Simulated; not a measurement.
# Metal on semiconductor: SiC/MoS2/Zr

Aim: where the metal's Fermi level sits in the semiconductor's gap in SiC/MoS2/Zr, and what the stack passes. The semiconductor is SiC zinc blende(111), undoped, with its far face capped by hydrogen, and the metal is Zr hcp(0001), with MoS2 3R layers between them (two layers in the relaxed core). After relaxation the nearest pair at the metal is Zr–S at 2.61 Å, along the normal. The common net has a side of 3.097 Å, which strains the semiconductor by +0.0 %, the layer between by -2.3 % and the metal by -4.1 %, against typed lattice constants near PBE's. The first steps treat the bulk crystals alone.

Program: an electronic-structure code. Level of theory: PBE+D3(BJ) DFT, plane waves, PAW files, in the first sound run; inputs show where later runs differ. Results are calculated unless marked as measured.

Most raw output is cut from this account.

## 1. The starting structure

The structure is cubic, space group F-43m (No. 216). Conventional cell: a = 4.380 Å, b = 4.380 Å, c = 4.380 Å, α = 90.00°, β = 90.00°, γ = 90.00°. Nearest to Si lie 4 C at 1.90 Å. Nearest to C lie 4 Si at 1.90 Å. Farther neighbours are not listed.

## 2. Layer spacing of the electrode, 6 atoms, electrode SiC zinc blende(111)

The electrode is held to the junction's net and relaxed along the normal; its spacing is used for the ideal lead layers.

input.yaml

```yaml
crystal:
  lattice:
    - [3.097, 0.0, 0.0]
    - [-1.5485, 2.6820806755, 0.0]
    - [0.0, 0.0, 7.5866014998]
  atoms:
    - { symbol: Si, position: [0.0, 0.0, 0.0] }
    - { symbol: C, position: [0.0, 0.0, 0.25] }
    - { symbol: Si, position: [0.3333333333, 0.6666666667, 0.3333333333] }
    - { symbol: C, position: [0.3333333333, 0.6666666667, 0.5833333333] }
    - { symbol: Si, position: [0.6666666667, 0.3333333333, 0.6666666667] }
    - { symbol: C, position: [0.6666666667, 0.3333333333, 0.9166666667] }
kpoints:
  mp_grid: { grid: [12, 12, 4] }
scf:
  occupations: { method: fermi_dirac, width: 0.1 }
  max_iter: 150
hamiltonian:
  xc: pbe
  dispersion: d3bj
relax:
  f_tol: 0.01
  max_steps: 40
  cell: { fix: [a, b, angles] }
```

On the command line:

```bash
$ dft run input.yaml --threads 4 --pin off --max-ram 12288MiB --backend cpu --events-out ev --progress --plain --runs-dir out
```

It took 5.6 s on 4 threads of Intel Xeon Platinum 8559C (Emerald Rapids), shared host; peak memory 0.48 GiB; 20 s of CPU time.

The steps of the relaxation:

```csv
step,energy less that of the first step (eV),largest force component (eV/Å),pressure (GPa),volume (Å³)
1,0.0000,0.0006,-4.55,63.02
2,-0.0081,0.0577,-3.05,62.56
3,-0.0085,0.0365,-2.80,62.49
4,-0.0087,0.0000,-2.76,62.48
5*,-0.0078,0.0000,-2.78,62.48
```

Relaxation steps marked * repeat the geometry before them on a plane-wave basis chosen anew for their cell, so energy and pressure can jump there.

The run keeps the 18 symmetry operations that it works with, so distortions that break them were not tested.

```csv
cell as run,before,after,change
a (Å),3.097,3.097,-0.0 %
b (Å),3.097,3.097,-0.0 %
c (Å),7.587,7.522,-0.9 %
volume (Å³/atom),10.50,10.41,-0.9 %
```

Final coordinates:

```cif
data_structure
_symmetry_space_group_name_H-M 'P 1'
_symmetry_Int_Tables_number 1
_cell_length_a 3.0970
_cell_length_b 3.0970
_cell_length_c 7.5221
_cell_angle_alpha 90.000
_cell_angle_beta 90.000
_cell_angle_gamma 120.000
_cell_volume 62.48
loop_
_atom_site_label
_atom_site_type_symbol
_atom_site_fract_x
_atom_site_fract_y
_atom_site_fract_z
_atom_site_occupancy
Si1 Si 0.00000 0.00000 0.99972 1
C2 C 0.00000 0.00000 0.25028 1
Si3 Si 0.33333 0.66667 0.33305 1
C4 C 0.33333 0.66667 0.58361 1
Si5 Si 0.66667 0.33333 0.66639 1
C6 C 0.66667 0.33333 0.91695 1
```

Numbers from this step:

* free energy: -2663.2686 eV
* Fermi energy: 10.18 eV
* pressure: -2.779 GPa

The relaxation ends with a largest force component of 2.4e-5 eV/Å.

## 3. Layer spacing of the electrode, 2 atoms, electrode Zr hcp(0001)

System of this step: Zr. The structure is hexagonal, space group P6_3/mmc (No. 194). The conventional cell has a = 3.097 Å, b = 3.097 Å, c = 5.319 Å, α = 90.00°, β = 90.00°, γ = 120.00°. Nearest to Zr lie 12 Zr at 3.10 to 3.20 Å.

input.yaml, the sections that differ from step 2:

```yaml
crystal:
  lattice:
    - [3.097, 0.0, 0.0]
    - [-1.5485, 2.6820806755, 0.0]
    - [0.0, 0.0, 5.3190176471]
  atoms:
    - { symbol: Zr, position: [0.0, 0.0, 0.0] }
    - { symbol: Zr, position: [0.3333333333, 0.6666666667, 0.5] }
kpoints:
  mp_grid: { grid: [12, 12, 6] }
# scf, hamiltonian, relax: as in step 2
```

Wall time 2.4 s (4 threads); peak memory 0.41 GiB.

The steps of the relaxation:

```csv
step,energy less that of the first step (eV),largest force component (eV/Å),pressure (GPa),volume (Å³)
1,0.0000,0.0000,1.20,44.18
2,-0.0032,0.0000,3.43,43.30
3,-0.0040,0.0000,2.65,43.60
4,-0.0040,0.0000,2.69,43.58
5*,-0.0040,0.0000,2.69,43.58
```

Relaxation steps marked * repeat the geometry before them on a plane-wave basis chosen anew for their cell, so energy and pressure can jump there.

The run keeps the 24 symmetry operations that it works with, so distortions that break them were not tested.

```csv
"conventional cell, symmetrised",before,after,change
a (Å),3.097,3.097,-0.0 %
b (Å),3.097,3.097,-0.0 %
c (Å),5.319,5.247,-1.4 %
volume (Å³/atom),22.09,21.79,-1.4 %
```

The relaxed structure:

```xyz
2
Lattice="3.0970 0.0000 0.0000 -1.5485 2.6821 0.0000 0.0000 0.0000 5.2470" Properties=species:S:1:pos:R:3 pbc="T T T"
Zr    0.0000    0.0000    0.0000
Zr    0.0000    1.7881    2.6235
```

Numbers from this step:

| Quantity | Value |
| --- | --- |
| free energy | -8368.7461 eV |
| Fermi energy | 15.05 eV |
| pressure | 2.687 GPa |

The cell shrank by 1.4 % in volume.

## 4. Relaxation

System of this step: SiC/MoS2/Zr. The cell holds 18 atoms: 3 C, 3 Si, 4 S, 2 Mo, 5 Zr and 1 H. Its edges and angles: a = 3.097 Å, b = 3.097 Å, c = 47.381 Å, α = 90.0°, β = 90.0°, γ = 120.0°. Vacuum lies along c.

The bonds at the contact set its dipole, and with it the barrier heights, so the interface is relaxed first in a short slab. The dipole correction removes the field between the unlike outer faces.

input.yaml

```yaml
crystal:
  lattice:
    - [3.097, 0.0, 0.0]
    - [-1.5485, 2.6820806755, 0.0]
    - [0.0, 0.0, 47.3813197523]
  atoms:
    - { symbol: C, position: [0.0, 0.0, 0.168842912] }
    - { symbol: Si, position: [0.33333333, 0.66666667, 0.1821860775] }
    - { symbol: C, position: [0.33333333, 0.66666667, 0.222215574] }
    - { symbol: Si, position: [0.66666667, 0.33333333, 0.2355587395] }
    - { symbol: C, position: [0.66666667, 0.33333333, 0.2755882361] }
    - { symbol: Si, position: [0.0, 0.0, 0.2889314016] }
    - { symbol: S, position: [0.0, 0.0, 0.3501369572] }
    - { symbol: Mo, position: [0.66666667, 0.33333333, 0.383061325] }
    - { symbol: S, position: [0.0, 0.0, 0.4159856928] }
    - { symbol: S, position: [0.66666667, 0.33333333, 0.4795831897] }
    - { symbol: Mo, position: [0.33333333, 0.66666667, 0.5125075575] }
    - { symbol: S, position: [0.66666667, 0.33333333, 0.5454319254] }
    - { symbol: Zr, position: [0.66666667, 0.33333333, 0.6066374809] }
    - { symbol: Zr, position: [0.33333333, 0.66666667, 0.6627673827] }
    - { symbol: Zr, position: [0.66666667, 0.33333333, 0.7188972845] }
    - { symbol: Zr, position: [0.33333333, 0.66666667, 0.7750271863] }
    - { symbol: Zr, position: [0.66666667, 0.33333333, 0.831157088] }
    - { symbol: H, position: [0.0, 0.0, 0.1456270116] }
kpoints:
  mp_grid: { grid: [8, 8, 1] }
scf:
  occupations: { method: fermi_dirac, width: 0.1 }
  max_iter: 150
hamiltonian:
  xc: pbe
  dispersion: d3bj
efield:
  axis: 3
  dipole_correction: true
relax:
  f_tol: 0.04
  max_steps: 60
output:
  forces: true
```

It took 51 s on 4 threads; peak memory 1.2 GiB.

This run has no spin polarisation although its electron count is odd.

The steps of the relaxation:

```csv
step,energy less that of the first step (eV),largest force component (eV/Å)
1,0.0000,1.4186
2,-0.3426,0.5006
3,-0.5243,0.5674
4,-0.4444,1.9137
5,-0.5837,0.2550
6,-0.6068,0.0942
7,-0.6276,0.0517
8,-0.6302,0.0653
9,-0.6316,0.0206
```

Relaxation step 4 was tried and not accepted.

Forces are held to the 6 operations that the run works with; a distortion that breaks them can't arise in this run.

The atoms that moved most (Å):

```csv
atom,dx,dy,dz,length
Zr17,0.000,0.000,-0.659,0.659
C1,0.000,0.000,0.571,0.571
H18,0.000,0.000,0.565,0.565
Si2,0.000,0.000,0.529,0.529
C3,0.000,0.000,0.522,0.522
Zr16,0.000,0.000,-0.511,0.511
C5,0.000,0.000,0.508,0.508
Zr15,0.000,0.000,-0.504,0.504
```

Numbers from this step:

```
free energy  : -37126.6939 eV
Fermi energy : 8.403 eV
```

The largest force component on a free atom ends at 0.021 eV/Å. At one or more of this run's solves the program warned of density in the dipole ramp over its bound, where dipole, forces and levels can be off.

## 5. The contact's transmission, atomic planes in the barrier 3, gap between the electrodes 8.11 Å

This step: PBE DFT, plane waves, PAW files; ballistic transmission by layer matching between semi-infinite leads.

System of this step: SiC/MoS2/Zr. The cell holds 36 atoms: 10 C, 10 Si, 2 S, 1 Mo, 12 Zr and 1 H. Its edges and angles: a = 3.097 Å, b = 3.097 Å, c = 89.234 Å, α = 90.0°, β = 90.0°, γ = 120.0°. Regions: left electrode, 20 atoms (10 C and 10 Si); barrier, 3 atoms (2 S and 1 Mo); right electrode, 12 atoms (12 Zr). Vacuum lies along c.

The semiconductor is one lead and the metal the other. The lead's open channels mark its band edges against the Fermi level.

input.yaml

```yaml
crystal:
  lattice:
    - [3.097, 0.0, 0.0]
    - [-1.5485, 2.6820806755, 0.0]
    - [0.0, 0.0, 89.2338591545]
  atoms:
    - { symbol: C, position: [0.66666667, 0.33333333, 0.1692182782] }
    - { symbol: Si, position: [0.0, 0.0, 0.1761957689] }
    - { symbol: C, position: [0.0, 0.0, 0.1973169875] }
    - { symbol: Si, position: [0.33333333, 0.66666667, 0.2042944782] }
    - { symbol: C, position: [0.33333333, 0.66666667, 0.2254156967] }
    - { symbol: Si, position: [0.66666667, 0.33333333, 0.2323931875] }
    - { symbol: C, position: [0.66666667, 0.33333333, 0.253514406] }
    - { symbol: Si, position: [0.0, 0.0, 0.2604918968] }
[... 24 atom lines left out ...]
    - { symbol: Zr, position: [0.66666667, 0.33333333, 0.7843085257] }
    - { symbol: Zr, position: [0.0, 0.0, 0.8137087035] }
    - { symbol: Zr, position: [0.66666667, 0.33333333, 0.8431088812] }
    - { symbol: H, position: [0.66666667, 0.33333333, 0.1568911188] }
kpoints:
  mp_grid: { grid: [12, 12, 1] }
scf:
  occupations: { method: fermi_dirac, width: 0.1 }
  max_iter: 150
hamiltonian:
  xc: pbe
efield:
  axis: 3
  dipole_correction: true
output:
  transmission:
    kmesh: [18, 18]
    e_range: [-2.5, 2.5]
    de: 0.05
    leads: [[8, 10], [29, 31]]
  dos: { projected: true, e_range: [-6, 5], de: 0.05 }
  write_potential: true
  write_density: true
  volumetric_format: npy
  elf: true
```

The job ended after 3.4 min (4 threads; peak memory 4.2 GiB).

Numbers from this step:

* free energy: -65853.8609 eV
* Fermi energy: 8.250 eV
* level to which the leads are filled: 0 eV from the Fermi level
* transmission at the Fermi level (a spin, zone mean): 0
* channels of the lower lead: 0
* channels of the upper lead: 0.8302
* potential step in the lower lead: 44.5 meV
* potential step in the upper lead: 22.3 meV
* work function, upper face: 4.284 eV
* work function, lower face: 2.900 eV
* dipole moment: -0.06353 e·Å
* dipole field: -0.01551 V/Å

One spin. Transmission, zone mean against energy, zero at the Fermi level:

```csv
energy (eV),"transmission, zone mean"
-2.400,0.0170
-2.200,4.7e-4
-2.000,2.2e-4
-1.800,1.4e-4
-1.600,0
-1.400,0
-1.200,0
-1.000,0
-0.800,0
-0.600,0
-0.400,0
-0.200,0
0.000,0
0.200,5.5e-4
0.400,0
0.600,0.00699
0.800,0.0477
0.950,0.109
1.000,0.0669
1.200,0.114
1.400,0.134
1.450,0.141
1.600,0.102
1.800,0.135
2.000,0.245
2.150,0.341
2.200,0.294
2.400,0.183
```

One spin. Table of open channels, zone mean by energy, zero at the Fermi level:

```csv
energy (eV),lower lead,upper lead
-2.400,1.13,0.704
-2.200,0.769,0.861
-2.000,0.620,0.775
-1.800,0.435,0.608
-1.600,0.269,0.608
-1.400,0.0648,0.806
-1.200,0,0.935
-1.000,0,1.15
-0.800,0,1.27
-0.600,0,1.36
-0.400,0,0.843
-0.200,0,0.664
0.000,0,0.830
0.200,0.0278,1.26
0.400,0.0648,1.25
0.600,0.120,1.27
0.800,0.176,1.14
1.000,0.213,1.10
1.200,0.306,0.858
1.400,0.343,1.02
1.600,0.398,1.15
1.800,0.491,1.24
2.000,0.528,1.16
2.200,0.602,1.05
2.400,0.676,1.13
```

Projected DOS an atom over height of the atomic layer and energy from the Fermi level. Layers: H C Si C Si C Si C Si C Si C Si C Si C Si C Si C Si S Mo S Zr Zr Zr Zr Zr Zr Zr Zr Zr Zr Zr Zr; projections on atoms miss part of the total, and the computed bands can run out at the top of the range; a column is the mean of 3 neighbouring layers, the last of those left over.

Ten even steps from '0' (0.00 states/eV) to '9' (1.63 states/eV), each cell a mean:
```
001010124445
000000146667
000000158887
000000058887
000000169999
000000049999
000000136558
000000017667
000000018889
000000007778
000100005555
111210018777
132211047777
232322045665
232323143443
132324141111
232323231111
133333240000
132323240000
122223340000
122222240000
211212230000
```
Columns: height of the atomic layer (Å) from 14.9 to 72.6 (not evenly spaced); rows upwards: energy from the Fermi level (eV) from -6 to 2.45.

Electrostatic potential energy in the ca plane at fractional y = 0.333, with atoms of C and Si and Mo and Zr and H within 0.2 Å of it. With pseudopotentials it is smooth inside the atoms' cores, unlike the true potential.

Values in eV, 5 rows by 16 columns, each cell a mean:
```
 -7  -1   9   8 -10 -36   2  10   9   4   7 -15 -29   6   5   7
-36 -17  10   9 -25 -59  -2  10  10   9   8 -34 -52   3   9   9
 -8  -1   9   8 -10 -37   2  10   9   5   7 -15 -29   5   5   7
  6  -1   6   2   4   2   3   5   6  -6   5   5   3   8  -4   1
  6  -1   6   1   4   3   3   5   6  -7   5   6   4   8  -5   1
```
Columns run along c (16.0 Å, from fractional 0.42 to 0.59 of the cell; values clipped at the 3rd and 97th percentile), rows up along a (3.1 Å). Atoms in or near the plane, at fractional coordinates: C at (0.42, 0.67), Mo at (0.47, 0.67), Zr at (0.55, 0.67).

ELF in the ca plane at fractional y = 0.333, with atoms of C and Si and Mo and Zr and H within 0.2 Å of it. It is the smooth field of the valence electrons, not physical close to the nuclei.

Ten even steps from '0' (0.03) to '9' (0.87), each cell a mean:
```
78998411356324652355421112223313686313222223
96577300012257776221101234455327868623554555
94057300001277477310001356676338617833777776
97687300122247775222101233445326878623544455
68998412466424642466421112222312575213212223
24675334789742223788752114421232111232124311
02443345789853335788862125531244222342136521
35776334688732223688752113421232221232124312
```
Columns run along c (16.0 Å, from fractional 0.42 to 0.59 of the cell), rows up along a (3.1 Å). Atoms in or near the plane, at fractional coordinates: C at (0.42, 0.67), Mo at (0.47, 0.67), Zr at (0.55, 0.67).

Valence density in the ca plane at fractional y = 0.333, with atoms of C and Si and Mo and Zr and H within 0.2 Å of it. It is the smooth field of the valence electrons, not physical close to the nuclei.

Values in e/Å³, 5 rows by 16 columns, each cell a mean:
```
0.0 0.0 0.0 0.0 0.0 0.0 0.3 0.9 0.7 0.1 0.2 0.1 0.3 0.4 0.5 1.0
0.0 0.0 0.0 0.0 0.0 0.0 0.9 1.7 0.9 0.1 0.1 0.1 0.2 0.2 1.0 1.6
0.0 0.0 0.0 0.0 0.0 0.0 0.3 0.9 0.7 0.1 0.2 0.1 0.3 0.4 0.5 1.0
0.0 0.0 0.0 0.0 0.0 0.0 0.0 0.3 0.3 0.3 0.6 0.3 0.4 0.4 0.2 0.4
0.0 0.0 0.0 0.0 0.0 0.0 0.0 0.2 0.3 0.3 0.6 0.3 0.4 0.4 0.2 0.4
```
Columns run along c (16.0 Å, from fractional 0.08 to 0.26 of the cell), rows up along a (3.1 Å). Atoms in or near the plane, at fractional coordinates: C at (0.17, 0.67), Si at (0.23, 0.67), C at (0.25, 0.67), H at (0.16, 0.67).

The semiconductor's channels close between -1.35 and +0.05 eV. In the worse lead the potential repeats within 44 meV, which the program flags as too much for a lead, so a field runs through the lead, as a polar stacking gives, or the lead is short.

[end of part 1 of 2]

[Logs are printed without paths, hosts, clocks, repeated set-up lines and the standing remarks that a program may print on its own settings, such as how far it seeks lower states.]

[Hosts, paths, dates, database ids (printed as entryN), source tags and the programs' standing remarks are cut or masked in the printed files.]
